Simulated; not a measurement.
**Ge4H (hydrogen-terminated (111) film, 8 layers): the gap up the ladder of methods**

Wanted: a ladder of band gaps for Ge4H (hydrogen-terminated (111) film, 8 layers), from density functionals to G0W0.

Method: density functionals, hybrids and G0W0, plane waves, PAW.

## 1. The structure

The cell holds 10 atoms: 8 Ge and 2 H. Cell: a = 4.041 Å, b = 4.041 Å, c = 50.400 Å, α = 90.0°, β = 90.0°, γ = 120.0°. It derives from Ge. Vacuum lies along c.

Structure file:

```cif
data_structure
_symmetry_space_group_name_H-M 'P 1'
_symmetry_Int_Tables_number 1
_cell_length_a 4.0408
_cell_length_b 4.0408
_cell_length_c 50.4000
_cell_angle_alpha 90.000
_cell_angle_beta 90.000
_cell_angle_gamma 120.000
_cell_volume 712.69
loop_
_atom_site_label
_atom_site_type_symbol
_atom_site_fract_x
_atom_site_fract_y
_atom_site_fract_z
_atom_site_occupancy
Ge1 Ge 0.33333 0.66667 0.39596 1
Ge2 Ge 0.00000 0.00000 0.41117 1
Ge3 Ge 0.00000 0.00000 0.45972 1
Ge4 Ge 0.66667 0.33333 0.47567 1
Ge5 Ge 0.66667 0.33333 0.52433 1
Ge6 Ge 0.33333 0.66667 0.54028 1
Ge7 Ge 0.33333 0.66667 0.58883 1
Ge8 Ge 0.00000 0.00000 0.60404 1
H9 H 0.33333 0.66667 0.36513 1
H10 H 0.00000 0.00000 0.63487 1
```

The structure was relaxed with PBEsol (ions only). The runs that relaxed it are not among those shown. The Coulomb interaction is cut off across the vacuum.

The logs state that the PAW files were generated under PBE.

## 2. PBEsol on the 6×6×1 mesh

Levels along a band path and on the mesh show where this functional puts the band edges.

This step: DFT, PBEsol, plane waves, PAW; PAW set soft_1.

File input.yaml:

```yaml
crystal:
  lattice:
    - [4.0408182696, 0.0, 0.0]
    - [-2.0204091348, 3.4994512736, 0.0]
    - [0.0, 0.0, 50.4]
  atoms:
    - { symbol: Ge, position: [0.3333333333, 0.6666666667, 0.3959602925] }
    - { symbol: Ge, position: [0.0, 0.0, 0.4111748767] }
    - { symbol: Ge, position: [0.0, 0.0, 0.4597187344] }
    - { symbol: Ge, position: [0.6666666667, 0.3333333333, 0.4756680567] }
    - { symbol: Ge, position: [0.6666666667, 0.3333333333, 0.5243319433] }
    - { symbol: Ge, position: [0.3333333333, 0.6666666667, 0.5402812656] }
    - { symbol: Ge, position: [0.3333333333, 0.6666666667, 0.5888251233] }
    - { symbol: Ge, position: [0.0, 0.0, 0.6040397075] }
    - { symbol: H, position: [0.3333333333, 0.6666666667, 0.3651328831] }
    - { symbol: H, position: [0.0, 0.0, 0.6348671169] }
  periodic: [true, true, false]
kpoints:
  mp_grid: { grid: [6, 6, 1] }
  band_path:
    path:
      - [0, 0, 0]
      - [0.5, 0, 0]
      - [0.3333333333333, 0.3333333333333, 0]
      - [0, 0, 0]
    npoints: 10
hamiltonian:
  xc: pbesol
  pseudopotentials: { kind: paw, paw: { folder: soft_1 }, xc_functional: pbe }
scf:
  occupations: { method: fermi_dirac, width: 0.02 }
  n_extra_bands: 7
output:
  eigenvalues: true
  forces: true
  stress: true
  write_density: true
  write_potential: true
  elf: true
  volumetric_format: npy
```

Run with:

```sh
$ dft run input.yaml --threads 3 --pin off --max-ram 92160MiB --backend cuda --events-out ev --progress --plain --runs-dir out --devices 1 --max-vram 13GiB
```

Numbers of over 12 decimals in the logs are rounded to 6 here.

The program printed:

```text
scf.n_extra_bands = 7 over 57 filled bands (N_el = 114.0): the run solves 64 bands
GPUs: using 1 of 1 available (devices: 1).
Engine: dft, x86_64-unknown-linux-gnu
Pseudopotentials: kind: paw
Pseudopotential: Ge, paw, valence charge 14, recommended cutoff 420 eV (normal), soft_1/Ge.paw
Pseudopotential: H, paw, valence charge 1, recommended cutoff 420 eV (normal), soft_1/H.paw
Functional definition: PBEsol
  exchange = pbesol_x
  correlation = pbesol_c
device memory: the entry about to start is reckoned to put 6.7 GiB on a device that reports 44.3 GiB free (of which the cap on the GPU budget leaves the run 13.0 GiB)
GPU FFT provider: cuFFT
GPU libraries: cuBLAS 13.8.2, cuFFT 12.4.0, cuSOLVER 12.3.4
Crystal: 10 atoms, lattice volume = 712.689 Å³
Basis set: ecut = 420 eV, 13969 PW (Γ), exchange–correlation on 60×60×720 points (8 copies of the dense FFT grid, shifted against one another)
Bands: 64, of which v1, the nominal top of the filled ones, is band 57 counted from 1 (56 counted from 0)
Symmetry: 12 space group operations
Space group: P-3m1 (ITA 164), of the structure as read, at distance tolerance 8.9e-5 Å
k-points: 7 of 36
Non-local potential: Ge, projectors of the file, l = 0: 2, l = 1: 2, l = 2: 3, l = 3: 1
Non-local potential: H, projectors of the file, l = 0: 2, l = 1: 1
PAW form: soft (Blöchl's): semilocal exchange-correlation on the pseudo side does not see the compensation charge
PAW frozen core: Ge, regenerated for the run's functional, and the local potential with it (the file was generated under x = pbe(κ = 0.804, μ = 0.219515), c = pbe(β = 0.066725))
PAW one-centre angular grid: Ge, 590 points (default); XC on 64 Gauss nodes
PAW one-centre angular grid: H, 110 points (default); XC on 64 Gauss nodes
Initial density: superposition of atomic densities (neutral atoms: chi_scale 0, normalization atom)
Initial wavefunctions: pseudopotential atomic-orbital guess
GPU buffer pool allocated for 324000 grid points (all kernels)
GPU transforms: local potential and band sums: pruned to the plane-wave sphere, on 27×27×360
Functional: x = pbesol(κ = 0.804, μ = 0.123457), c = pbesol(β = 0.046)
iter 1 solved again at ethr=2.70e-3 eV; its pass at ethr=3.10e-3 eV (dr2=3.08e0 eV) is discarded
SCF iter   1: F=—  HF=-34059.369612 eV  |F-HF|=—  |Δ(HF+E_count)|=         —  Δρ=2.27e-2  dr2=3.05e0  ethr=2.70e-3  ⟨swp⟩=1.1  Hψ=2582  notcnv=0
preconditioner: auto → Resta (q_TF=auto, 2.010 Å⁻¹)  ε∞=1.5  [insulator: Δε(μ)=0.317 eV  Ē_g=21.215 eV  σ=0.020 eV  W_gap=1.00  n_scr=122 (ndim 8)  ℏωp=14.9 eV  f_vac=0.696  D(μ)=0.00/eV (n_scr^D=0)  ε∞_Penn≈1.5  vacuum switching on, ρ_ref=3.3e-2 e/Å³]
SCF iter   2: F=—  HF=-34058.780586 eV  |F-HF|=—  |Δ(HF+E_count)|=   5.89e-1  Δρ=1.06e-2  dr2=6.64e-1  ethr=2.67e-3  ⟨swp⟩=3.0  Hψ=607  notcnv=0
SCF iter   3: F=—  HF=-34058.760344 eV  |F-HF|=—  |Δ(HF+E_count)|=   2.02e-2  Δρ=3.11e-3  dr2=9.33e-1  ethr=5.82e-4  ⟨swp⟩=4.0  Hψ=834  notcnv=0  defer=10
SCF iter   4: F=—  HF=-34058.648377 eV  |F-HF|=—  |Δ(HF+E_count)|=   1.12e-1  Δρ=1.22e-3  dr2=2.06e-2  ethr=5.82e-4  ⟨swp⟩=4.3  Hψ=699  notcnv=0  defer=10
SCF iter   5: F=—  HF=-34058.646045 eV  |F-HF|=—  |Δ(HF+E_count)|=   2.33e-3  Δρ=5.34e-4  dr2=1.46e-3  ethr=1.81e-5  ⟨swp⟩=3.6  Hψ=715  notcnv=0  defer=11
SCF iter   6: F=—  HF=-34058.646275 eV  |F-HF|=—  |Δ(HF+E_count)|=   2.30e-4  Δρ=1.89e-4  dr2=1.46e-4  ethr=1.28e-6  ⟨swp⟩=3.1  Hψ=686  notcnv=0  defer=11
SCF iter   7: F=—  HF=-34058.646303 eV  |F-HF|=—  |Δ(HF+E_count)|=   2.81e-5  Δρ=3.17e-5  dr2=7.51e-6  ethr=1.29e-7  ⟨swp⟩=2.9  Hψ=805  notcnv=0  defer=11
SCF iter   8: F=—  HF=-34058.646573 eV  |F-HF|=—  |Δ(HF+E_count)|=   2.70e-4  Δρ=1.09e-5  dr2=7.29e-7  ethr=6.59e-9  ⟨swp⟩=3.1  Hψ=859  notcnv=0  defer=11
SCF iter   9: F=-34058.646573 eV  HF=-34058.646573 eV  |F-HF|=8.20e-8  |Δ(HF+E_count)|=   5.98e-7  Δρ=2.88e-6  dr2=8.52e-8  ethr=8.77e-11  ⟨swp⟩=22.1  Hψ=4938  notcnv=0
SCF 1 converged in 9 iterations: F = -34058.646573 eV  dr2 = 8.52e-8
[...]
device memory: the entry about to start is reckoned to put 4.8 GiB on a device that reports 46.5 GiB free (of which the cap on the GPU budget leaves the run 13.0 GiB)
NSCF: frozen V_eff on 31 k-points
WARN: The output density's exchange-correlation potential varies sharply where the density is thin. Do not read a vacuum level from v_tot or v_xc, or from such a field of the output density. On a cell that repeats whose density bears no net charge and no dipole along the vacuum's axis use v_es (v_loc + v_h of the components); under efield.dipole_correction with no amplitude use v_es + v_field, which holds any externa [...]
SCF converged after 9 iterations
Free energy (F): -34058.646573 eV
Harris-Foulkes:  -34058.646573 eV  (|F-HF|=8.20e-8)
Internal energy: -34058.646496 eV  (E = F + TS)
E sigma→0 (E₀):  -34058.646535 eV
Entropy (-TS):   -0.000077 eV (-0.008 meV/atom)
Fermi energy:    -4.292068 eV
--- Per-component energies (eV) ---
  E_band       = -2642.366251
  E_kinetic    = 766.807263
  E_local      = -706798.259315  (includes V_loc(G=0)·N_el)
  E_nonlocal   = 1758.934988
  E_hartree    = 352256.033842
  E_xc         = -583.806570
  E_vxc        = -540.935982  (∫ρ·V_xc dr)
  E_paw        = -15783.668735  (= ΣΔE_a)
  E_vpaw       = -2340.893812  (= ΣTr[D̂ρ^β])
  E_aug_tail   = -0.001682  (compensation charges beyond the density's cutoff)
  E_ewald      = 334317.970210
  E_core_change = 7.343502  (= ΣΔE_core)
  E_smearing   = -0.000077  (= −TS)
  E_closure    = 0.000000  (closes the sum)
  Σ components = -34058.646573   (vs F -34058.646573, Δ=0.00e0)
--- Forces (eV/Å), atoms counted from 1 ---
  atom   1  Ge     0.00000000     0.00000000     0.00246143
  atom   2  Ge    -0.00000000    -0.00000000     0.00284591
  atom   3  Ge     0.00000000     0.00000000     0.00066368
  atom   4  Ge     0.00000000    -0.00000000    -0.00168203
  atom   5  Ge    -0.00000000     0.00000000     0.00168203
  atom   6  Ge     0.00000000    -0.00000000    -0.00066368
  atom   7  Ge     0.00000000     0.00000000    -0.00284591
  atom   8  Ge     0.00000000    -0.00000000    -0.00246143
  atom   9  H     -0.00000000    -0.00000000    -0.00527450
  atom  10  H      0.00000000     0.00000000     0.00527450
  max |Σ_I F_I| component: 1.85e-17 eV/Å
--- 2D stress c σ (N/m, compression-positive) ---
       -1.660208       0.000000       0.000000
        0.000000      -1.660208       0.000000
        0.000000       0.000000       0.000000
  P = ½ c Tr σ = -1.6602 N/m
--- Band table (eV; the first three rows and the last of 7) ---
  k-point 0: bands = [... 53 lower, -4.8408, -4.8408, -4.4108, -4.4108, -4.1873, -3.9888, -3.7817, -3.5956, ... 3 higher]
  k-point 1: bands = [... 53 lower, -5.8072, -5.3095, -5.2745, -4.8351, -2.8621, -2.7125, -2.6003, -2.5008, ... 3 higher]
  k-point 2: bands = [... 53 lower, -6.5338, -6.0080, -5.8810, -5.5106, -3.3831, -3.2578, -2.9924, -2.6502, ... 3 higher]
  k-point 6: bands = [... 53 lower, -7.7699, -6.7169, -6.7169, -6.6934, -2.2474, -2.1305, -2.1305, -0.7229, ... 3 higher]
  ° read free of the cell's end (the report's vacuum.weakly_bound_levels)
```

The job ended after 8.4 s (1 × NVIDIA H100 80GB HBM3 (shared by 6 runs) with 3 threads of AMD EPYC 7R13 (Zen 3), shared host; peak memory 1.3 GiB).

In the SCF lines HF is the Harris–Foulkes energy and dr2 the Hartree energy of the density residual, in eV; the loop may stop once dr2 is under the threshold and the program's other checks hold. Hψ counts applications of the Hamiltonian.

Numbers from this step:

* filled bands: 57
* gap: 0.2235 eV
* valence top at: Γ
* conduction bottom at: Γ
* least direct gap: 0.2235 eV
* cell height: 50.40 Å
* thickness between outer atoms: 13.59 Å
* ionisation potential (top face): 4.411 eV
* electron affinity (top face): 4.187 eV

Over mesh and path the gap is 0.223 eV, direct, at k = Γ. The program's warnings for this run: xc potential rough in thin density.

## 3. PBEsol+SOC on the 6×6×1 mesh

This run has two-component orbitals with spin-orbit coupling.

This step: DFT, PBEsol with spin-orbit coupling, plane waves, PAW; PAW set soft_1.

Edit input.yaml of step 2 so:

```diff
@@ -20,14 +20,13 @@
   band_path:
-    path:
-      - [0, 0, 0]
-      - [0.5, 0, 0]
-      - [0.3333333333333, 0.3333333333333, 0]
-      - [0, 0, 0]
-    npoints: 10
+    path: [[0.0, 0.0, 0.0], [0.5, 0.0, 0.0], [0.3333333333, 0.3333333333, 0.0]]
+    npoints: 1
 hamiltonian:
   xc: pbesol
-  pseudopotentials: { kind: paw, paw: { folder: soft_1 }, xc_functional: pbe }
+  pseudopotentials: { kind: paw_fr, paw: { folder: soft_1 }, xc_functional: pbe }
 scf:
   occupations: { method: fermi_dirac, width: 0.02 }
-  n_extra_bands: 7
+  n_extra_bands: 14
+magnetization:
+  noncollinear: true
+  spin_orbit: true
 output:
@@ -36,5 +35 @@
   stress: true
-  write_density: true
-  write_potential: true
-  elf: true
-  volumetric_format: npy
```

The program printed:

```text
[...]
GPUs: using 1 of 1 available (devices: 1).
[...]
non-collinear run that drives no moment, with spin-orbit: no starting moment large enough to seed its density (crystal.atoms[].spin), no starting occupations that ask for one, no magnetisation constraint and no magnetic field, so the semilocal B_xc is pinned to zero
[...]
GPU FFT provider: cuFFT
GPU libraries: cuBLAS 13.8.2, cuFFT 12.4.0, cuSOLVER 12.3.4
Crystal: 10 atoms, lattice volume = 712.689 Å³
Basis set: ecut = 420 eV, 13969 PW (Γ), exchange–correlation on 60×60×720 points (8 copies of the dense FFT grid, shifted against one another)
Bands: 128, of which v1, the nominal top of the filled ones, is band 114 counted from 1 (113 counted from 0)
Symmetry: 12 space group operations + 12 with time reversal
[...]
k-points: 7 of 36
[...]
atom   8  Ge     0.00000000    -0.00000000    -0.00242208
  atom   9  H     -0.00000000    -0.00000000    -0.00349993
  atom  10  H      0.00000000     0.00000000     0.00349993
  max |Σ_I F_I| component: 1.85e-17 eV/Å
--- 2D stress c σ (N/m, compression-positive) ---
       -1.668762      -0.000000      -0.000000
        0.000000      -1.668762       0.000000
        0.000000       0.000000       0.000000
  P = ½ c Tr σ = -1.6688 N/m
--- Band table (eV; the first three rows and the last of 7) ---
  k-point 0: bands = [... 110 lower, -4.4955, -4.4955, -4.3141, -4.3141, -4.1852, -4.1852, -3.9869, -3.9869, ... 10 higher]
  k-point 1: bands = [... 110 lower, -5.2613, -5.2613, -4.8254, -4.8254, -2.8623, -2.8623, -2.7116, -2.7116, ... 10 higher]
  k-point 2: bands = [... 110 lower, -5.8887, -5.8887, -5.4970, -5.4970, -3.3814, -3.3814, -3.2564, -3.2564, ... 10 higher]
  k-point 6: bands = [... 110 lower, -6.7143, -6.7143, -6.6929, -6.6929, -2.2468, -2.2468, -2.1334, -2.1334, ... 10 higher]
  ° read free of the cell's end (the report's vacuum.weakly_bound_levels)
[key lines of the parts left out:]
SCF converged after 10 iterations
Magnetization: |M| = 0.0000 μB,  M = (+0.0000, +0.0000, +0.0000) μB
Free energy (F): -34059.399456 eV
Fermi energy:    -4.249632 eV
```

It took 12 s on 1 × NVIDIA H100 80GB HBM3 (shared by 6 runs) with 3 threads; peak memory 1.3 GiB; 19 s of CPU time.

This step gave:

* gap: 0.1289 eV
* valence top at: Γ
* conduction bottom at: Γ
* least direct gap: 0.1289 eV
* cell height: 50.40 Å
* thickness between outer atoms: 13.59 Å
* ionisation potential (top face): 4.314 eV
* electron affinity (top face): 4.185 eV

Over mesh and listed points the gap is 0.129 eV, direct, at k = Γ. PBEsol+SOC against PBEsol: 0.129 − 0.223 = −0.094 eV, with the same mesh, set of files (read in its fully relativistic form for the spin-orbit run) and cutoff, and both edges at the same k points. The spin-orbit run sees mesh and listed points alone, so its gap is an upper bound: the coupling can move an edge off these points, and the change over the zone, its sign included where it is small, is not known.

## 4. HSE06 on the 6×6×1 mesh

HSE06 mixes in a quarter of exact exchange at short range.

This step: DFT, HSE06, plane waves, PAW; PAW set soft_1.

Edit input.yaml of step 3 so:

```diff
@@ -23,13 +23,12 @@
 hamiltonian:
-  xc: pbesol
-  pseudopotentials: { kind: paw_fr, paw: { folder: soft_1 }, xc_functional: pbe }
+  xc: hse06
+  pseudopotentials: { kind: paw, paw: { folder: soft_1 } }
 scf:
-  occupations: { method: fermi_dirac, width: 0.02 }
-  n_extra_bands: 14
-magnetization:
-  noncollinear: true
-  spin_orbit: true
+  occupations: { method: fixed }
+  n_extra_bands: 7
 output:
   eigenvalues: true
-  forces: true
-  stress: true
+  write_density: true
+  write_potential: true
+  elf: true
+  volumetric_format: npy
```

The program printed:

```text
[...]
GPUs: using 1 of 1 available (devices: 1).
[...]
davidson cushion auto → on  (no smearing: the cushion is to keep the highest requested band from converging to the state above it; pin scf.eigensolver.cushion to override)
[...]
GPU FFT provider: cuFFT
GPU libraries: cuBLAS 13.8.2, cuFFT 12.4.0, cuSOLVER 12.3.4
Crystal: 10 atoms, lattice volume = 712.689 Å³
Basis set: ecut = 420 eV, 13969 PW (Γ)
[...]
k-point 0: bands = [... 53 lower, -5.2195, -5.2195, -4.7605, -4.7605, -3.8567, -3.6216, -3.3501, -3.2359, ... 3 higher]
  k-point 1: bands = [... 53 lower, -6.2660, -5.7221, -5.6927, -5.2122, -2.4565, -2.3733, -2.2871, -2.1242, ... 3 higher]
  k-point 2: bands = [... 53 lower, -7.0643, -6.4868, -6.3420, -5.9480, -3.1018, -2.9085, -2.6958, -2.2986, ... 3 higher]
  k-point 6: bands = [... 53 lower, -8.5080, -7.2605, -7.2605, -7.2280, -1.8832, -1.7653, -1.7653, -0.2600, ... 3 higher]
  the weakly bound empty levels are not read free of the cell's end (exact_exchange)
[key lines of the parts left out:]
Free energy (F): -34398.237394 eV
Fermi energy:    -4.760487 eV
```

Wall time 70 s (1 × NVIDIA H100 80GB HBM3 (shared by 6 runs) with 3 threads); peak memory 2.2 GiB; 99 s of CPU time.

Numbers from this step:

| Property | Result |
| --- | --- |
| gap | 0.9038 eV |
| valence top at | Γ |
| conduction bottom at | Γ |
| least direct gap | 0.9038 eV |
| ionisation potential (top face) | 4.761 eV |
| electron affinity (top face) | 3.857 eV |
| exact-exchange fraction | 0.25 |

Over mesh and listed points the gap is 0.904 eV, direct, at k = Γ. HSE06 against PBEsol: 0.904 − 0.223 = +0.681 eV. The runs also differ in occupations, so how much of this comes from the functional alone is not known. The program's warnings for this run: xc potential rough in thin density.

## 5. G0W0@PBEsol, 6×6×1 mesh, 1051 empty bands, screening to 75 eV, PAW set soft_1 files

G0W0 replaces the xc potential by a self-energy built once from the orbitals of the start. Levels are corrected in the window of bands that the input names, at points of the mesh.

This step: G0W0 on PBEsol, plane waves, PAW; PAW set soft_1.

Edit input.yaml of step 4 so:

```diff
@@ -19,16 +19,13 @@
   mp_grid: { grid: [6, 6, 1] }
-  band_path:
-    path: [[0.0, 0.0, 0.0], [0.5, 0.0, 0.0], [0.3333333333, 0.3333333333, 0.0]]
-    npoints: 1
 hamiltonian:
-  xc: hse06
-  pseudopotentials: { kind: paw, paw: { folder: soft_1 } }
+  xc: pbesol
+  pseudopotentials: { kind: paw, paw: { folder: soft_1 }, xc_functional: pbe }
 scf:
   occupations: { method: fixed }
-  n_extra_bands: 7
-output:
-  eigenvalues: true
-  write_density: true
-  write_potential: true
-  elf: true
-  volumetric_format: npy
+  convergence: { dr2_threshold: 1.0e-10 }
+gw:
+  n_empty_bands: 1051
+  ecut_chi: 75.0
+  qp_bands: [v3, c3]
+  qp_kpoints: band_edges
+  screening: { model: contour_deformation }
```

The program printed:

```text
GPUs: using 1 of 1 available (devices: 1).
[...]
GPU FFT provider: cuFFT
GPU libraries: cuBLAS 13.8.2, cuFFT 12.4.0, cuSOLVER 12.3.4
Crystal: 10 atoms, lattice volume = 712.689 Å³
Basis set: ecut = 420 eV, 13969 PW (Γ)
Bands: 69, of which v1, the nominal top of the filled ones, is band 57 counted from 1 (56 counted from 0)
Symmetry: 12 space group operations
[...]
k-points: 7 of 36
[...]
1    56     -5.2744   -14.7820     1.0411   -13.5062  0.6948    -5.5172    -5.5092  root
[...]
6    57     -6.6934   -14.6441     1.6264   -12.7433  0.6801    -6.9792    -6.9677  root
     6    58     -2.2473    -7.6028    -3.8815   -11.6805  0.7043    -2.0452    -2.0511  root
     6    59     -2.1304    -7.5605    -3.8924   -11.6545  0.7010    -1.9229    -1.9288  root
     6    60     -2.1304    -7.5605    -3.8924   -11.6545  0.7010    -1.9229    -1.9288  root
[key lines of the parts left out:]
SCF converged after 13 iterations
Free energy (F): -34058.646593 eV
Fermi energy:    -4.410650 eV
```

Wall time 88 s (1 × NVIDIA H100 80GB HBM3 (shared by 6 runs) with 3 threads); peak memory 4.7 GiB.

This step gave:

```
bands summed                                    : 1108
plane waves in the screening matrix             : 1013
G0W0 gap over the corrected points              : 0.7464 eV
k of the valence top                            : 0, 0, 0
k of the conduction bottom                      : 0, 0, 0
starting gap on the mesh                        : 0.2234 eV
Z at the valence top                            : 0.6997
Z at the conduction bottom                      : 0.7038
least direct G0W0 gap over the corrected points : 0.7464 eV
```

Over 5 of 7 irreducible mesh points the G0W0 gap is 0.746 eV, direct, at k = Γ. The PBEsol gap of this run on the mesh is 0.223 eV. The two states that bound the G0W0 gap lie that far apart at the start, so the correction of the gap is 0.746 − 0.223 = +0.523 eV.

(Continued in part 2 of 2.)

[Paths, hosts, dates, memory and timing lines, banners, echoed tables and standing remarks are left out of the program output.]

[Logs are printed without paths, hosts, clocks, repeated set-up lines and the standing remarks that a program may print on its own settings, such as how far it seeks lower states.]

[Runs of the session that timed out or met a known fault of the program may be left out.]

[Cells called generated may have been cut or substituted from an entry of the Crystallography Open Database or the Materials Project.]

[Hosts, paths, dates, database ids (printed as entryN), source tags and the programs' standing remarks are cut or masked in the printed files.]
